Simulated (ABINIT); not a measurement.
# Beyond one shot: LiH (Fm-3m)

Wanted: G0W0 and self-consistent gaps of LiH (Fm-3m), with the cost of the cycles.

Calculated with ABINIT 10.8.3; PBE and many-body steps on it, plane waves.

This is a report of a sequence of runs, with most program output left out.

The database entry behind the starting cell differs from later determinations by our own check (the deuteride, about 0.2 % short), so it need not match the best structure at ambient conditions.

## 1. The starting structure

It takes space group Fm-3m (No. 225, cubic). The conventional cell has a = 4.074 Å, b = 4.074 Å, c = 4.074 Å, α = 90.00°, β = 90.00°, γ = 90.00°. Li has 6 H at 2.04 Å nearest. Nearest to H lie 6 Li at 2.04 Å. Farther neighbours are not listed.

The cell and positions come from the Crystallography Open Database and are kept as given unless a step says otherwise.

## 2. Empty states on the mesh, 6×6×6 mesh, 37 bands

This step: ABINIT 10.8.3; DFT, PBE, plane waves, norm-conserving pseudopotentials.

The sums over transitions need many empty states on a uniform mesh; this step solves for them.

run.abi reads:

```
acell 3*1.0 Angstrom
rprim 
  0.000000000000 2.036750000000 2.036750000000
  2.036750000000 -0.000000000000 2.036750000000
  2.036750000000 2.036750000000 -0.000000000000
ntypat 2
znucl 3 1
natom 2
typat 1 2
xred 
  0.000000000000 0.000000000000 0.000000000000
  0.500000000000 0.500000000000 0.500000000000
pp_dirpath "pseudos"
pseudos "Li.upf, H.upf"
ecut 33
ngkpt 6 6 6
nshiftk 1
shiftk 0 0 0
kptopt 1
chksymbreak 0
irdden 1
istwfk *1
nband 37
prtvol 0
optdriver 6
gwr_task "HDIAGO"
paral_kgb 0
occopt 1
indata_prefix "in"
outdata_prefix "out"
tmpdata_prefix "tmp"
```

Launch:

```console
OMP_NUM_THREADS=1 mpirun -n 4 abinit run.abi > log
```

Wall time 6.5 s (4 MPI ranks of Arm Neoverse V1, shared host); peak memory 0.52 GiB; 25 s of CPU time.

This step gave:

```
gap                                                           : 3.022 eV
k of the valence top                                          : 0.5, 0.5, 0
k of the conduction bottom                                    : 0.5, 0.5, 0
least direct gap                                              : 3.022 eV
k points computed                                             : 16
lowest point of the top converged band, above the valence top : 67.6084 eV
```

On this mesh the gap is 3.022 eV.

The density comes from a self-consistent run that is not shown.

## 3. Screening, 6×6×6 mesh, 29 bands, screening to 108.8 eV

The RPA dielectric matrix is built and inverted for each q.

This step: RPA screening on PBE, plane waves, norm-conserving pseudopotentials.

run.abi, as its differences from that of step 2:

```diff
@@ -20,10 +20,11 @@
 chksymbreak 0
-irdden 1
 istwfk *1
-nband 37
-prtvol 0
-optdriver 6
-gwr_task "HDIAGO"
-paral_kgb 0
 occopt 1
+irdwfk 1
+optdriver 3
+nband 29
+ecuteps 4
+inclvkb 2
+awtr 1
+symchi 1
 indata_prefix "in"
```

It took 3.2 s on 4 MPI ranks; peak memory 0.39 GiB; 13 s of CPU time.

Numbers from this step:

```
ε∞ with local fields, on this mesh, along the program's q direction : 4.182
the same without local fields                                       : 4.586
plasma frequency                                                    : 18.07 eV
plane waves in the screening matrix                                 : 59
```

Local fields lower ε∞ by 9 %.

## 4. G0W0

The self-energy is evaluated for the states that the input lists, and the levels follow from it, in one-shot runs by the linearised quasiparticle equation.

This step: G0W0 on PBE, plane waves, norm-conserving pseudopotentials.

run.abi, as its differences from that of step 3:

```diff
@@ -23,8 +23,17 @@
 irdwfk 1
-optdriver 3
+optdriver 4
 nband 29
+gwcalctyp 0
+ecutsigx 33
+symsigma 1
+nkptgw 2
+kptgw 
+  0.5000000000 0.5000000000 0.0000000000
+  0.0000000000 0.0000000000 0.0000000000
+bdgw 
+  1 5
+  1 6
 ecuteps 4
-inclvkb 2
-awtr 1
-symchi 1
+irdscr 1
+ppmodel 1
 indata_prefix "in"
```

The job ended after 2.1 s (4 MPI ranks; peak memory 0.11 GiB).

Numbers from this step:

| Quantity | Value |
| --- | --- |
| G0W0 gap on the points computed | 4.826 eV |
| starting gap on the mesh | 3.022 eV |
| k of the valence top | 0.5, 0.5, 0 |
| k of the conduction bottom | 0.5, 0.5, 0 |
| Z at the valence top | 0.772 |
| Z at the conduction bottom | 0.81 |
| least direct G0W0 gap on the computed points | 4.826 eV |

The gap on the mesh goes from 3.02 eV to 4.83 eV, a correction of +1.80 eV.

## 5. Self-consistent COHSEX, cycle 1

This step: self-consistent COHSEX on PBE, plane waves, norm-conserving pseudopotentials.

run.abi, as its differences from that of step 4:

```diff
@@ -25,15 +25,42 @@
 nband 29
-gwcalctyp 0
+gwcalctyp 27
 ecutsigx 33
-symsigma 1
-nkptgw 2
+symsigma 0
+nkptgw 16
 kptgw 
+  0.0000000000 0.0000000000 0.0000000000
+  0.1666666667 0.0000000000 0.0000000000
+  0.3333333333 0.0000000000 0.0000000000
+  0.5000000000 0.0000000000 0.0000000000
+  0.1666666667 0.1666666667 0.0000000000
+  0.3333333333 0.1666666667 0.0000000000
+  0.5000000000 0.1666666667 0.0000000000
+  -0.3333333333 0.1666666667 0.0000000000
+  -0.1666666667 0.1666666667 0.0000000000
+  0.3333333333 0.3333333333 0.0000000000
+  0.5000000000 0.3333333333 0.0000000000
+  -0.3333333333 0.3333333333 0.0000000000
   0.5000000000 0.5000000000 0.0000000000
-  0.0000000000 0.0000000000 0.0000000000
+  0.5000000000 0.3333333333 0.1666666667
+  -0.3333333333 0.3333333333 0.1666666667
+  -0.3333333333 0.5000000000 0.1666666667
 bdgw 
-  1 5
-  1 6
+  1 28
+  1 28
+  1 28
+  1 28
+  1 28
+  1 28
+  1 28
+  1 28
+  1 28
+  1 28
+  1 28
+  1 28
+  1 28
+  1 28
+  1 28
+  1 28
 ecuteps 4
 irdscr 1
-ppmodel 1
 indata_prefix "in"
```

Elapsed: 62 s, on 4 MPI ranks; peak memory 1.2 GiB; 4.1 min of CPU time.

This step gave:

```yaml
quasiparticle_gap_on_the_mesh: 6.311 eV
gap_of_the_density_functional_on_the_mesh: 3.022 eV
k_of_the_valence_top: -0.3333, 0.5, 0.1667
k_of_the_conduction_bottom: 0.5, 0.5, 0
z_at_the_valence_top: 1
z_at_the_conduction_bottom: 1
least_direct_quasiparticle_gap_on_the_computed_points: 6.332 eV
```

Against G0W0 in ABINIT (6×6×6 mesh, 29 bands, screening to 108.8 eV, Godby-Needs plasmon pole), the gap moves by +1.485 eV.

## 6. Screening, 6×6×6 mesh, 29 bands, screening to 108.8 eV

This step: RPA screening on PBE, plane waves, norm-conserving pseudopotentials.

run.abi reads:

```
acell 3*1.0 Angstrom
rprim 
  0.000000000000 2.036750000000 2.036750000000
  2.036750000000 -0.000000000000 2.036750000000
  2.036750000000 2.036750000000 -0.000000000000
ntypat 2
znucl 3 1
natom 2
typat 1 2
xred 
  0.000000000000 0.000000000000 0.000000000000
  0.500000000000 0.500000000000 0.500000000000
pp_dirpath "pseudos"
pseudos "Li.upf, H.upf"
ecut 33
ngkpt 6 6 6
nshiftk 1
shiftk 0 0 0
kptopt 1
chksymbreak 0
istwfk *1
occopt 1
irdwfk 1
optdriver 3
nband 29
ecuteps 4
inclvkb 2
awtr 1
symchi 1
gwcalctyp 27
nfreqre 1
nfreqim 0
mbpt_sciss 4.059 eV
nqptdm 1
qptdm 
  0 0 0
indata_prefix "in"
outdata_prefix "out"
tmpdata_prefix "tmp"
```

The job ended after 1.6 s (4 MPI ranks; peak memory 0.09 GiB).

This step gave:

```
ε∞ with local fields, on this mesh, along the program's q direction : 2.892
the same without local fields                                       : 3.069
plasma frequency                                                    : 18.07 eV
plane waves in the screening matrix                                 : 59
```

This screening uses the functional's bands under a rigid shift, the mean opening of the cycle before.

## 7. Screening, 6×6×6 mesh, 29 bands, screening to 108.8 eV

This step: RPA screening on PBE from quasiparticle energies and orbitals, plane waves, norm-conserving pseudopotentials.

run.abi, as its differences from that of step 6:

```diff
@@ -32,6 +32,20 @@
 nfreqim 0
-mbpt_sciss 4.059 eV
-nqptdm 1
+irdqps 1
+nqptdm 15
 qptdm 
-  0 0 0
+  0.1666666667 0.0000000000 0.0000000000
+  0.3333333333 0.0000000000 0.0000000000
+  0.5000000000 0.0000000000 0.0000000000
+  0.1666666667 0.1666666667 0.0000000000
+  0.3333333333 0.1666666667 0.0000000000
+  0.5000000000 0.1666666667 0.0000000000
+  -0.3333333333 0.1666666667 0.0000000000
+  -0.1666666667 0.1666666667 0.0000000000
+  0.3333333333 0.3333333333 0.0000000000
+  0.5000000000 0.3333333333 0.0000000000
+  -0.3333333333 0.3333333333 0.0000000000
+  0.5000000000 0.5000000000 0.0000000000
+  0.5000000000 0.3333333333 0.1666666667
+  -0.3333333333 0.3333333333 0.1666666667
+  -0.3333333333 0.5000000000 0.1666666667
 indata_prefix "in"
```

mrgscr.stdin reads:

```
2
merged
q0_SCR
out_SCR
1
```

Launch:

```console
OMP_NUM_THREADS=1 mpirun -n 4 abinit run.abi > log; mrgscr < mrgscr.stdin
```

It took 3.1 s on 4 MPI ranks; peak memory 0.38 GiB; 12 s of CPU time.

This step gave:

* plasma frequency: 18.07 eV
* plane waves in the screening matrix: 59

This screening reads the quasiparticle levels of the cycle before.

## 8. Self-consistent COHSEX, cycle 2

The corrected levels of the last cycle go back in.

This step: self-consistent COHSEX on PBE, plane waves, norm-conserving pseudopotentials.

run.abi, as its differences from that of step 7:

```diff
@@ -23,14 +23,10 @@
 irdwfk 1
-optdriver 3
+optdriver 4
 nband 29
-ecuteps 4
-inclvkb 2
-awtr 1
-symchi 1
 gwcalctyp 27
-nfreqre 1
-nfreqim 0
-irdqps 1
-nqptdm 15
-qptdm 
+ecutsigx 33
+symsigma 0
+nkptgw 16
+kptgw 
+  0.0000000000 0.0000000000 0.0000000000
   0.1666666667 0.0000000000 0.0000000000
@@ -50,2 +46,22 @@
   -0.3333333333 0.5000000000 0.1666666667
+bdgw 
+  1 28
+  1 28
+  1 28
+  1 28
+  1 28
+  1 28
+  1 28
+  1 28
+  1 28
+  1 28
+  1 28
+  1 28
+  1 28
+  1 28
+  1 28
+  1 28
+ecuteps 4
+irdscr 1
+irdqps 1
 indata_prefix "in"
```

Launch:

```console
OMP_NUM_THREADS=1 mpirun -n 4 abinit run.abi > log
```

Elapsed: 64 s, on 4 MPI ranks; peak memory 1.2 GiB.

Numbers from this step:

```
quasiparticle gap on the mesh                         : 7.21 eV
gap of the density functional on the mesh             : 3.022 eV
k of the valence top                                  : -0.3333, 0.5, 0.1667
k of the conduction bottom                            : 0.5, 0.5, 0
least direct quasiparticle gap on the computed points : 7.223 eV
```

Against the cycle before, the gap moves by +0.899 eV.

## 9. Screening, 6×6×6 mesh, 29 bands, screening to 108.8 eV

This step: RPA screening on PBE, plane waves, norm-conserving pseudopotentials.

run.abi reads:

```
acell 3*1.0 Angstrom
rprim 
  0.000000000000 2.036750000000 2.036750000000
  2.036750000000 -0.000000000000 2.036750000000
  2.036750000000 2.036750000000 -0.000000000000
ntypat 2
znucl 3 1
natom 2
typat 1 2
xred 
  0.000000000000 0.000000000000 0.000000000000
  0.500000000000 0.500000000000 0.500000000000
pp_dirpath "pseudos"
pseudos "Li.upf, H.upf"
ecut 33
ngkpt 6 6 6
nshiftk 1
shiftk 0 0 0
kptopt 1
chksymbreak 0
istwfk *1
occopt 1
irdwfk 1
optdriver 3
nband 29
ecuteps 4
inclvkb 2
awtr 1
symchi 1
gwcalctyp 27
nfreqre 1
nfreqim 0
mbpt_sciss 5.071 eV
nqptdm 1
qptdm 
  0 0 0
indata_prefix "in"
outdata_prefix "out"
tmpdata_prefix "tmp"
```

Elapsed: 1.6 s, on 4 MPI ranks; peak memory 0.09 GiB; 6 s of CPU time.

Numbers from this step:

| Quantity | Value |
| --- | --- |
| ε∞ with local fields, on this mesh, along the program's q direction | 2.728 |
| the same without local fields | 2.880 |
| plasma frequency | 18.07 eV |
| plane waves in the screening matrix | 59 |

This screening uses the functional's bands under a rigid shift, the mean opening of the cycle before.

## 10. Screening, 6×6×6 mesh, 29 bands, screening to 108.8 eV

This step: RPA screening on PBE from quasiparticle energies and orbitals, plane waves, norm-conserving pseudopotentials.

run.abi, as its differences from that of step 9:

```diff
@@ -32,6 +32,20 @@
 nfreqim 0
-mbpt_sciss 5.071 eV
-nqptdm 1
+irdqps 1
+nqptdm 15
 qptdm 
-  0 0 0
+  0.1666666667 0.0000000000 0.0000000000
+  0.3333333333 0.0000000000 0.0000000000
+  0.5000000000 0.0000000000 0.0000000000
+  0.1666666667 0.1666666667 0.0000000000
+  0.3333333333 0.1666666667 0.0000000000
+  0.5000000000 0.1666666667 0.0000000000
+  -0.3333333333 0.1666666667 0.0000000000
+  -0.1666666667 0.1666666667 0.0000000000
+  0.3333333333 0.3333333333 0.0000000000
+  0.5000000000 0.3333333333 0.0000000000
+  -0.3333333333 0.3333333333 0.0000000000
+  0.5000000000 0.5000000000 0.0000000000
+  0.5000000000 0.3333333333 0.1666666667
+  -0.3333333333 0.3333333333 0.1666666667
+  -0.3333333333 0.5000000000 0.1666666667
 indata_prefix "in"
```

mrgscr.stdin is that of step 7.

Launch:

```console
OMP_NUM_THREADS=1 mpirun -n 4 abinit run.abi > log; mrgscr < mrgscr.stdin
```

Run time: 3.2 s. Hardware: 4 MPI ranks; peak memory 0.38 GiB; 13 s of CPU time.

This step gave:

```
plasma frequency                    : 18.07 eV
plane waves in the screening matrix : 59
```

This screening reads the quasiparticle levels of the cycle before.

## 11. Self-consistent COHSEX, cycle 3

This step: self-consistent COHSEX on PBE, plane waves, norm-conserving pseudopotentials.

run.abi, as its differences from that of step 10:

```diff
@@ -23,14 +23,10 @@
 irdwfk 1
-optdriver 3
+optdriver 4
 nband 29
-ecuteps 4
-inclvkb 2
-awtr 1
-symchi 1
 gwcalctyp 27
-nfreqre 1
-nfreqim 0
-irdqps 1
-nqptdm 15
-qptdm 
+ecutsigx 33
+symsigma 0
+nkptgw 16
+kptgw 
+  0.0000000000 0.0000000000 0.0000000000
   0.1666666667 0.0000000000 0.0000000000
@@ -50,2 +46,22 @@
   -0.3333333333 0.5000000000 0.1666666667
+bdgw 
+  1 28
+  1 28
+  1 28
+  1 28
+  1 28
+  1 28
+  1 28
+  1 28
+  1 28
+  1 28
+  1 28
+  1 28
+  1 28
+  1 28
+  1 28
+  1 28
+ecuteps 4
+irdscr 1
+irdqps 1
 indata_prefix "in"
```

Launch:

```console
OMP_NUM_THREADS=1 mpirun -n 4 abinit run.abi > log
```

Wall time 63 s (4 MPI ranks); peak memory 1.2 GiB; 4.2 min of CPU time.

Numbers from this step:

```
quasiparticle gap on the mesh                         : 7.429 eV
gap of the density functional on the mesh             : 3.022 eV
k of the valence top                                  : -0.3333, 0.5, 0.1667
k of the conduction bottom                            : 0.5, 0.5, 0
least direct quasiparticle gap on the computed points : 7.445 eV
```

Against the cycle before, the gap moves by +0.219 eV.

## 12. Screening, 6×6×6 mesh, 29 bands, screening to 108.8 eV

This step: RPA screening on PBE, plane waves, norm-conserving pseudopotentials.

run.abi reads:

```
acell 3*1.0 Angstrom
rprim 
  0.000000000000 2.036750000000 2.036750000000
  2.036750000000 -0.000000000000 2.036750000000
  2.036750000000 2.036750000000 -0.000000000000
ntypat 2
znucl 3 1
natom 2
typat 1 2
xred 
  0.000000000000 0.000000000000 0.000000000000
  0.500000000000 0.500000000000 0.500000000000
pp_dirpath "pseudos"
pseudos "Li.upf, H.upf"
ecut 33
ngkpt 6 6 6
nshiftk 1
shiftk 0 0 0
kptopt 1
chksymbreak 0
istwfk *1
occopt 1
irdwfk 1
optdriver 3
nband 29
ecuteps 4
inclvkb 2
awtr 1
symchi 1
gwcalctyp 27
nfreqre 1
nfreqim 0
mbpt_sciss 5.294 eV
nqptdm 1
qptdm 
  0 0 0
indata_prefix "in"
outdata_prefix "out"
tmpdata_prefix "tmp"
```

Run time: 1.6 s. Hardware: 4 MPI ranks; peak memory 0.09 GiB.

This step gave:

```
ε∞ with local fields, on this mesh, along the program's q direction : 2.696
the same without local fields                                       : 2.843
plasma frequency                                                    : 18.07 eV
plane waves in the screening matrix                                 : 59
```

This screening uses the functional's bands under a rigid shift, the mean opening of the cycle before.

## 13. Screening, 6×6×6 mesh, 29 bands, screening to 108.8 eV

This step: RPA screening on PBE from quasiparticle energies and orbitals, plane waves, norm-conserving pseudopotentials.

run.abi, as its differences from that of step 12:

```diff
@@ -32,6 +32,20 @@
 nfreqim 0
-mbpt_sciss 5.294 eV
-nqptdm 1
+irdqps 1
+nqptdm 15
 qptdm 
-  0 0 0
+  0.1666666667 0.0000000000 0.0000000000
+  0.3333333333 0.0000000000 0.0000000000
+  0.5000000000 0.0000000000 0.0000000000
+  0.1666666667 0.1666666667 0.0000000000
+  0.3333333333 0.1666666667 0.0000000000
+  0.5000000000 0.1666666667 0.0000000000
+  -0.3333333333 0.1666666667 0.0000000000
+  -0.1666666667 0.1666666667 0.0000000000
+  0.3333333333 0.3333333333 0.0000000000
+  0.5000000000 0.3333333333 0.0000000000
+  -0.3333333333 0.3333333333 0.0000000000
+  0.5000000000 0.5000000000 0.0000000000
+  0.5000000000 0.3333333333 0.1666666667
+  -0.3333333333 0.3333333333 0.1666666667
+  -0.3333333333 0.5000000000 0.1666666667
 indata_prefix "in"
```

mrgscr.stdin is that of step 10.

Launch:

```console
OMP_NUM_THREADS=1 mpirun -n 4 abinit run.abi > log; mrgscr < mrgscr.stdin
```

Run time: 3.1 s. Hardware: 4 MPI ranks; peak memory 0.38 GiB; 12 s of CPU time.

Numbers from this step:

| Property | Result |
| --- | --- |
| plasma frequency | 18.07 eV |
| plane waves in the screening matrix | 59 |

This screening reads the quasiparticle levels of the cycle before.

(Continued in part 2 of 2.)

[Paths, hosts, dates, memory and timing lines, banners, echoed tables and standing remarks are left out of the program output.]

[Logs are printed without paths, hosts, clocks, repeated set-up lines and the standing remarks that a program may print on its own settings, such as how far it seeks lower states.]

[Runs of the session that timed out or met a known fault of the program may be left out.]

[Hosts, paths, dates, database ids (printed as entryN), source tags and the programs' standing remarks are cut or masked in the printed files.]

[G0W0 gaps are taken among the corrected bands and points alone; a level outside them can change the order at an edge.]

[Where the unnamed code stands beside ABINIT at settings called matched, ABINIT's density can come from a denser mesh and the files from another edition; pairs whose starting gaps differed by over 0.03 eV were left out, so agreement reads better than it is.]
